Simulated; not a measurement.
## The honeycomb BAs monolayer between two gates

Wanted: Fermi level and gate voltage of the honeycomb BAs monolayer as it is charged.

Calculated with an electronic-structure code; plane-wave DFT, PBE-D3(BJ), built-in PAW.

## (1) Set-up

The cell holds 2 atoms: 1 As and 1 B. Its edges and angles: a = 3.390 Å, b = 3.390 Å, c = 31.000 Å, α = 90.0°, β = 90.0°, γ = 120.0°. Vacuum lies along c.

## (2) Relaxing the slab

The starting cell is a guess, so the in-plane lattice and the atoms are relaxed first, with the slab cut off from its images along the normal.

Input file input.yaml:

```yaml
crystal:
  lattice:
    - [3.39, 0.0, 0.0]
    - [-1.695, 2.9358261188, 0.0]
    - [0.0, 0.0, 31.0]
  atoms:
    - { symbol: As, position: [0.6666666667, 0.3333333333, 0.5] }
    - { symbol: B, position: [0.3333333333, 0.6666666667, 0.5] }
  periodic: [true, true, false]
kpoints:
  mp_grid: { grid: [12, 12, 1] }
hamiltonian:
  xc: pbe
  dispersion: d3bj
scf:
  occupations: { method: fermi_dirac, width: 0.05 }
  convergence: { dr2_threshold: 1.0e-09 }
relax:
  f_tol: 0.004
  max_steps: 90
  cell: {}
output:
  write_potential: true
  write_density: true
  volumetric_format: npy
```

Launch:

```sh
$ dft run input.yaml --threads 4 --pin off --max-ram 16384MiB --backend cpu --events-out ev --progress --plain --runs-dir out
```

Numbers of over 12 decimals in the logs are rounded to 6 here.

The program printed:

```text
Warning: relax.cell: scf.convergence.dr2_threshold = 1e-9 eV is looser than the 2e-10 eV advised for a relaxation that steers and ends on the stress (1e-10 eV for each atom of the cell: 2). What an SCF threshold leaves in a stress goes as its square root, and in the free energy as the threshold itself, and one threshold admits the most on a small cell: [figures from the program's tests cut] Set scf.convergence.dr2_threshold to 2e-10 eV or tighter. The threshold is an SCF's pass mark: one that does not reach it within its budget of iterations ends unconverged, or closes short of it on a stop that the run arms, and scf.convergence.dr2_threshold's page says what that costs each kind of run
Engine: dft, aarch64-unknown-linux-gnu
Pseudopotentials: kind: paw
Pseudopotential: As, paw, valence charge 15, recommended cutoff 420 eV (normal), As.paw
Pseudopotential: B, paw, valence charge 3, recommended cutoff 420 eV (normal), B.paw
Functional definition: PBE
  parameter kappa = 0.804
  parameter beta = 0.066725
  exchange = pbe_x(kappa = kappa, mu = beta*pi^2/3)
  correlation = pbe_c(beta = beta)
Crystal: 2 atoms, lattice volume = 308.526 Å³
Basis set: ecut = 420 eV, 6043 PW (Γ), exchange–correlation on 48×48×432 points (8 copies of the dense FFT grid, shifted against one another)
Bands: 13, of which v1, the nominal top of the filled ones, is band 9 counted from 1 (8 counted from 0)
Symmetry: 12 space group operations
Space group: P-6m2 (ITA 187), of the structure as read, at distance tolerance 6.8e-5 Å
k-points: 19 of 144 (time reversal used)
Non-local potential: As, projectors of the file, l = 0: 2, l = 1: 2, l = 2: 3, l = 3: 1
Non-local potential: B, projectors of the file, l = 0: 2, l = 1: 2, l = 2: 1
PAW form: soft (Blöchl's): semilocal exchange-correlation on the pseudo side does not see the compensation charge
PAW one-centre angular grid: As, 590 points (default); XC on 64 Gauss nodes
PAW one-centre angular grid: B, 110 points (default); XC on 64 Gauss nodes
Initial density: superposition of atomic densities (neutral atoms: chi_scale 0, normalization atom), corrected by the library's trained network
Initial wavefunctions: pseudopotential atomic-orbital guess
Functional: x = pbe(κ = 0.804, μ = 0.219515), c = pbe(β = 0.066725)
SCF iter   1: F=—  HF=-5011.600487 eV  |F-HF|=—  |Δ(HF+E_count)|=         —  Δρ=9.67e-4  dr2=2.86e-3  ethr=1.77e-3  ⟨swp⟩=9.2  Hψ=1932  notcnv=0
preconditioner: auto → none  [insulator: Δε(μ)=0.729 eV  Ē_g=10.904 eV  σ=0.050 eV  W_gap=1.00  n_scr=16 (ndim 8)  ℏωp=6.0 eV  f_vac=0.848  D(μ)=0.00/eV (n_scr^D=0)  ε∞_Penn≈1.3]
SCF iter   2: F=—  HF=-5011.602195 eV  |F-HF|=—  |Δ(HF+E_count)|=   1.71e-3  Δρ=3.57e-4  dr2=3.58e-4  ethr=1.59e-5  ⟨swp⟩=3.5  Hψ=721  notcnv=0
SCF iter   3: F=—  HF=-5011.602756 eV  |F-HF|=—  |Δ(HF+E_count)|=   5.61e-4  Δρ=1.84e-4  dr2=8.48e-5  ethr=1.99e-6  ⟨swp⟩=3.1  Hψ=472  notcnv=0
SCF iter   4: F=—  HF=-5011.602954 eV  |F-HF|=—  |Δ(HF+E_count)|=   1.97e-4  Δρ=1.95e-5  dr2=1.13e-6  ethr=4.71e-7  ⟨swp⟩=3.3  Hψ=526  notcnv=0
SCF iter   5: F=—  HF=-5011.602957 eV  |F-HF|=—  |Δ(HF+E_count)|=   2.92e-6  Δρ=7.59e-6  dr2=8.44e-8  ethr=6.28e-9  ⟨swp⟩=2.9  Hψ=474  notcnv=0
SCF iter   6: F=—  HF=-5011.602957 eV  |F-HF|=—  |Δ(HF+E_count)|=   1.62e-7  Δρ=1.45e-6  dr2=3.44e-9  ethr=4.69e-10  ⟨swp⟩=3.0  Hψ=513  notcnv=0
SCF iter   7: F=-5011.602957 eV  HF=-5011.602957 eV  |F-HF|=7.29e-9  |Δ(HF+E_count)|=   2.79e-8  Δρ=5.01e-7  dr2=5.63e-10  ethr=5.56e-12  ⟨swp⟩=10.9  Hψ=1577  notcnv=0
SCF 1 converged in 7 iterations: F = -5011.602957 eV  dr2 = 5.63e-10
  greatest PAW one-centre occupation: 0.999 electrons in one spin orbital (limit 2), on the As atom at site 0 (counted from 0), in its partial waves of l = 2
relax step   1: F+E_penalty+E_count = -5011.60295690 eV  Δ(F+E_penalty+E_count) = +0.000e0 eV  max|allowed force component| = 4.833e-16 eV/Å  Δτ_max = 0.0000 Å  P = -0.704 N/m  Ω = 308.526 Å³  fix = [c, alpha, beta]  reactions: c -0.000 N/m  (7 SCF iters, accepted)
Crystal: 2 atoms, lattice volume = 307.065 Å³
Initial density: handed on by an earlier stage of this run
Initial wavefunctions: those handed on with the density
iter 1 solved again at ethr=2.97e-6 eV; its pass at ethr=3.10e-3 eV (dr2=5.35e-4 eV) is discarded
SCF iter   1: F=—  HF=-5011.604733 eV  |F-HF|=—  |Δ(HF+E_count)|=         —  Δρ=3.20e-4  dr2=5.40e-4  ethr=2.97e-6  ⟨swp⟩=2.5  Hψ=1658  notcnv=0
preconditioner: auto → none  [insulator: Δε(μ)=0.741 eV  Ē_g=10.985 eV  σ=0.050 eV  W_gap=1.00  n_scr=16 (ndim 8)  ℏωp=6.0 eV  f_vac=0.846  D(μ)=0.00/eV (n_scr^D=0)  ε∞_Penn≈1.3]
SCF iter   2: F=—  HF=-5011.604571 eV  |F-HF|=—  |Δ(HF+E_count)|=   1.62e-4  Δρ=1.21e-4  dr2=5.96e-5  ethr=2.97e-6  ⟨swp⟩=2.4  Hψ=345  notcnv=0
SCF iter   3: F=—  HF=-5011.604560 eV  |F-HF|=—  |Δ(HF+E_count)|=   1.08e-5  Δρ=3.58e-5  dr2=3.86e-6  ethr=3.31e-7  ⟨swp⟩=3.2  Hψ=388  notcnv=0
SCF iter   4: F=—  HF=-5011.604558 eV  |F-HF|=—  |Δ(HF+E_count)|=   1.81e-6  Δρ=1.09e-5  dr2=2.59e-7  ethr=2.15e-8  ⟨swp⟩=3.2  Hψ=453  notcnv=0
SCF iter   5: F=—  HF=-5011.604562 eV  |F-HF|=—  |Δ(HF+E_count)|=   3.51e-6  Δρ=2.31e-6  dr2=9.41e-9  ethr=1.44e-9  ⟨swp⟩=2.7  Hψ=412  notcnv=0
SCF iter   6: F=-5011.604562 eV  HF=-5011.604562 eV  |F-HF|=5.82e-11  |Δ(HF+E_count)|=   8.55e-9  Δρ=1.81e-7  dr2=7.68e-11  ethr=5.56e-12  ⟨swp⟩=10.9  Hψ=1598  notcnv=0
SCF 2 converged in 6 iterations: F = -5011.604562 eV  dr2 = 7.68e-11
relax step   2: F+E_penalty+E_count = -5011.60456167 eV  Δ(F+E_penalty+E_count) = -1.605e-3 eV  max|allowed force component| = 1.852e-16 eV/Å  Δτ_max = 0.0000 Å  P = -0.329 N/m  Ω = 307.065 Å³  energy of the carried Pulay correction = +8.231e-5 eV  fix = [c, alpha, beta]  reactions: c -0.000 N/m  (6 SCF iters, accepted)
Crystal: 2 atoms, lattice volume = 305.794 Å³
Basis set: ecut = 420 eV, 5995 PW (Γ), exchange–correlation on 48×48×432 points (8 copies of the dense FFT grid, shifted against one another)
iter 1 solved again at ethr=2.28e-6 eV; its pass at ethr=3.10e-3 eV (dr2=4.11e-4 eV) is discarded
SCF iter   1: F=—  HF=-5011.605178 eV  |F-HF|=—  |Δ(HF+E_count)|=         —  Δρ=2.82e-4  dr2=4.16e-4  ethr=2.28e-6  ⟨swp⟩=2.5  Hψ=1618  notcnv=0
preconditioner: auto → none  [insulator: Δε(μ)=0.739 eV  Ē_g=11.010 eV  σ=0.050 eV  W_gap=1.00  n_scr=16 (ndim 8)  ℏωp=6.0 eV  f_vac=0.846  D(μ)=0.00/eV (n_scr^D=0)  ε∞_Penn≈1.3]
SCF iter   2: F=—  HF=-5011.605054 eV  |F-HF|=—  |Δ(HF+E_count)|=   1.24e-4  Δρ=1.05e-4  dr2=4.45e-5  ethr=2.28e-6  ⟨swp⟩=2.4  Hψ=346  notcnv=0
SCF iter   3: F=—  HF=-5011.605047 eV  |F-HF|=—  |Δ(HF+E_count)|=   6.94e-6  Δρ=3.12e-5  dr2=2.90e-6  ethr=2.47e-7  ⟨swp⟩=3.1  Hψ=376  notcnv=0
SCF iter   4: F=—  HF=-5011.605047 eV  |F-HF|=—  |Δ(HF+E_count)|=   1.01e-7  Δρ=9.65e-6  dr2=2.03e-7  ethr=1.61e-8  ⟨swp⟩=3.1  Hψ=463  notcnv=0
SCF iter   5: F=—  HF=-5011.605048 eV  |F-HF|=—  |Δ(HF+E_count)|=   7.75e-7  Δρ=1.95e-6  dr2=6.72e-9  ethr=1.13e-9  ⟨swp⟩=2.5  Hψ=370  notcnv=0
SCF iter   6: F=-5011.605048 eV  HF=-5011.605048 eV  |F-HF|=3.64e-12  |Δ(HF+E_count)|=   6.00e-9  Δρ=1.33e-7  dr2=7.66e-11  ethr=5.56e-12  ⟨swp⟩=10.7  Hψ=1612  notcnv=0
SCF 3 converged in 6 iterations: F = -5011.605048 eV  dr2 = 7.66e-11
relax step   3: F+E_penalty+E_count = -5011.60504755 eV  Δ(F+E_penalty+E_count) = -4.859e-4 eV  max|allowed force component| = 5.250e-17 eV/Å  Δτ_max = 0.0000 Å  P = +0.007 N/m  Ω = 305.794 Å³  energy of the carried Pulay correction = +1.542e-4 eV  fix = [c, alpha, beta]  reactions: c +0.000 N/m  (6 SCF iters, accepted)
Initial wavefunctions: pseudopotential atomic-orbital guess (no wavefunctions were taken with the density)
iter 1 solved again at ethr=1.92e-7 eV; its pass at ethr=3.10e-3 eV (dr2=3.46e-5 eV) is discarded
SCF iter   1: F=—  HF=-5011.604884 eV  |F-HF|=—  |Δ(HF+E_count)|=         —  Δρ=5.04e-6  dr2=1.00e-8  ethr=1.92e-7  ⟨swp⟩=5.8  Hψ=2948  notcnv=0
eigensolver tolerance schedule: the retry pair's looser diagonalisation over-reported the residual by 3464.07 of it (diagonalisation noise at 0.27 of the residual, at the tolerance the schedule requests for it); recorded, not acted on — ethr = c·dr2/N_el stays at c = 1.0e-1
preconditioner: auto → none  [insulator: Δε(μ)=0.753 eV  Ē_g=10.999 eV  σ=0.050 eV  W_gap=1.00  n_scr=16 (ndim 8)  ℏωp=6.0 eV  f_vac=0.846  D(μ)=0.00/eV (n_scr^D=0)  ε∞_Penn≈1.3]
SCF iter   2: F=—  HF=-5011.604893 eV  |F-HF|=—  |Δ(HF+E_count)|=   8.32e-6  Δρ=2.68e-6  dr2=4.19e-9  ethr=5.55e-11  ⟨swp⟩=4.2  Hψ=653  notcnv=0
SCF iter   3: F=—  HF=-5011.604893 eV  |F-HF|=—  |Δ(HF+E_count)|=   1.61e-8  Δρ=9.80e-7  dr2=1.40e-9  ethr=2.33e-11  ⟨swp⟩=2.4  Hψ=341  notcnv=0
SCF iter   4: F=-5011.604893 eV  HF=-5011.604893 eV  |F-HF|=1.06e-10  |Δ(HF+E_count)|=   1.48e-9  Δρ=2.09e-7  dr2=2.27e-11  ethr=5.56e-12  ⟨swp⟩=14.8  Hψ=1875  notcnv=0
SCF 4 converged in 4 iterations: F = -5011.604893 eV  dr2 = 2.27e-11
relax step   4: F+E_penalty+E_count = -5011.60489278 eV  Δ(F+E_penalty+E_count) = +1.548e-4 eV  max|allowed force component| = 7.430e-17 eV/Å  Δτ_max = 0.0000 Å  P = +0.005 N/m  Ω = 305.794 Å³  fix = [c, alpha, beta]  reactions: c +0.000 N/m  stress off target by 4.52e-3 N/m on what of the cell is left free  SCF on the basis re-selected at this cell (its energy is not comparable with the rows above)  (4 SCF iters)
basis re-selected at this cell: Δ(F+E_penalty+E_count) = +1.548e-4 eV, ΔP = -0.002 N/m vs the last step (what re-selecting the basis moved, of the pressure what is left beyond the Pulay correction that the steps carried, after the strain that the cell walked since its last selection, with what the two solves' SCF thresholds leave and, on support functions, any second-order correction that the steps lacked; it is no m [...]
WARN: The output density's exchange-correlation potential varies sharply where the density is thin. Do not read a vacuum level from v_tot or v_xc, or from such a field of the output density. On a cell that repeats whose density bears no net charge and no dipole along the vacuum's axis use v_es (v_loc + v_h of the components); under efield.dipole_correction with no amplitude use v_es + v_field, which holds any externa [...]
SCF converged after 4 iterations
Free energy (F): -5011.604893 eV
Harris-Foulkes:  -5011.604893 eV  (|F-HF|=1.06e-10)
Internal energy: -5011.604880 eV  (E = F + TS)
E sigma→0 (E₀):  -5011.604886 eV
Entropy (-TS):   -0.000013 eV (-0.006 meV/atom)
Fermi energy:    -4.519358 eV
--- Per-component energies (eV) ---
  E_band       = -491.704125
  E_kinetic    = 149.573423
  E_local      = -23093.331634  (includes V_loc(G=0)·N_el)
  E_nonlocal   = -657.559304
  E_hartree    = 11498.895351
  E_xc         = -109.806136
  E_vxc        = -115.368649  (∫ρ·V_xc dr)
  E_paw        = -1915.161023  (= ΣΔE_a)
  E_vpaw       = 227.191202  (= ΣTr[D̂ρ^β])
  E_aug_tail   = 0.000004  (compensation charges beyond the density's cutoff)
  E_ewald      = 9116.046738
  E_disp       = -0.262299  (pairwise vdW)
  E_smearing   = -0.000013  (= −TS)
  E_closure    = 0.000000  (closes the sum)
  Σ components = -5011.604893   (vs F -5011.604893, Δ=0.00e0)
--- Forces (eV/Å), atoms counted from 1 ---
  atom   1  As     0.00000000    -0.00000000     0.00000000
  atom   2  B     -0.00000000     0.00000000    -0.00000000
  max |Σ_I F_I| component: 1.47e-16 eV/Å
--- 2D stress c σ (N/m, compression-positive) ---
        0.004521       0.000000       0.000000
        0.000000       0.004521       0.000000
        0.000000       0.000000       0.000000
  P = ½ c Tr σ = 0.0045 N/m
--- Band table (eV; the first three rows and the last of 19) ---
  k-point 0: bands = [... 5 lower, -18.7592, -8.8467, -6.4230, -6.4230, -1.2848, -1.0191, -0.2745, -0.0478]
  k-point 1: bands = [... 5 lower, -18.6626, -8.7373, -7.0573, -6.6346, -1.1612, -0.8849, -0.1561, 0.2309]
  k-point 2: bands = [... 5 lower, -18.3762, -8.4384, -8.4120, -7.1249, -1.2040, -0.7776, 0.1906, 0.7192]
  k-point 18: bands = [... 5 lower, -15.8452, -12.8033, -10.9128, -4.8958, -4.1429, 1.5222, 1.7580, 3.6083]
  the weakly bound empty levels are not read free of the cell's end (no_gap_told)
--- Relaxed structure (3 steps of the walk, 3 accepted, 1 SCFs on fresh bases) ---
  F+E_penalty+E_count = -5011.60489278 eV   max|allowed force component| = 7.430e-17 eV/Å   (the final SCF, on the basis selected at the relaxed cell)
  cell:  # Å, volume = 305.7937 Å³
    - [3.374956, 0.0, 0.0]
    - [-1.687478, 2.922798, 0.0]
    - [0.0, 0.0, 31.0]
  atoms:
    - { symbol: As, position: [0.666667, 0.333333, 0.500000] }
    - { symbol: B, position: [0.333333, 0.666667, 0.500000] }
```

Run time: 7.2 s. Hardware: 4 threads of Arm Neoverse V1, shared host; peak memory 0.54 GiB; 26 s of CPU time.

Relaxation path:

| step | energy less that of the first step (eV) | largest force component (eV/Å) | volume (Å³) |
| --- | --- | --- | --- |
| 1 | 0.0000 | 0.0000 | 308.53 |
| 2 | -0.0016 | 0.0000 | 307.06 |
| 3 | -0.0021 | 0.0000 | 305.79 |
| 4* | -0.0019 | 0.0000 | 305.79 |

Relaxation steps marked * repeat the geometry before them on a plane-wave basis chosen anew for their cell, so energy and pressure can jump there.

Forces are held to the 12 operations that the run works with; a distortion that breaks them can't arise in this run.

| cell as run | before | after | change |
| --- | --- | --- | --- |
| a (Å) | 3.390 | 3.375 | -0.4 % |
| b (Å) | 3.390 | 3.375 | -0.4 % |

Final coordinates:

```xyz
2
Lattice="3.3750 0.0000 0.0000 -1.6875 2.9228 0.0000 0.0000 0.0000 31.0000" Properties=species:S:1:pos:R:3
As    1.6875    0.9743   15.5000
B     0.0000    1.9485   15.5000
```

The lattice constant a goes from 3.390 to 3.375 Å.

(Part 1 of 4 ends here.)

[Logs are printed without paths, hosts, clocks, repeated set-up lines and the standing remarks that a program may print on its own settings, such as how far it seeks lower states.]

[Hosts, paths, dates, database ids (printed as entryN), source tags and the programs' standing remarks are cut or masked in the printed files.]

[Maps of the electrostatic potential energy from the program leave out the sawtooth potential of an applied field or a dipole correction, so their vacuum need not be flat; planar profiles and work functions include it.]
